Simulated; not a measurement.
Computed results, one entry a study.

```xyz
8
Lattice="2.238 2.238 0.000 -2.170 2.170 0.000 0.000 0.000 9.035" Properties=species:S:1:pos:R:3 pbc="T T T" subject="(BP)2(AlN)2 [001] superlattice, started as zinc blende: from the cell to its phonons" method="DFT LDA, scalar-relativistic, plane waves, PAW" program="unnamed code" settings_of_one_run="cutoff 420 eV, 12×12×4 k-mesh, Methfessel-Paxton occupations, smearing width 0.15 eV" cost="4 runs, 2.3 min in all on 8 threads of Arm Neoverse V2, shared host (the runs of this entry)" notes="The structure was built from a prototype and need not be the compound’s stable phase. With no gap, or one that is small against the smearing, the frequencies hang on the k mesh and the smearing, most of all near Kohn anomalies. The starting cell was built on a prototype and not taken from a measurement, so the phase need not exist. These are harmonic frequencies at zero temperature: anharmonic shifts, linewidths and thermal expansion are left out." space_group_after_relaxation_within_0p01_a="Pmm2" volume_per_atom="11.0 Å³" electronic_character="no gap on this mesh" highest_optical_mode_at_the_zone_centre_no_lo_to_term="835 cm⁻¹" lowest_optical_zone_centre_mode="-79.4 cm⁻¹" imaginary_modes_at_gamma_the_only_wavevector_solved="yes"
Al    0.000    0.000    4.865
Al    0.034    2.204    6.967
B     0.000    0.000   -0.211
B     0.034    2.204    2.064
N     1.119    1.119    5.872
N    -1.085    1.085    7.995
P     1.119    1.119    0.920
P    -1.085    1.085    3.152
```

[Logs are printed without paths, hosts, clocks, repeated set-up lines and the standing remarks that a program may print on its own settings, such as how far it seeks lower states.]

[Hosts, paths, dates, database ids (printed as entryN), source tags and the programs' standing remarks are cut or masked in the printed files.]
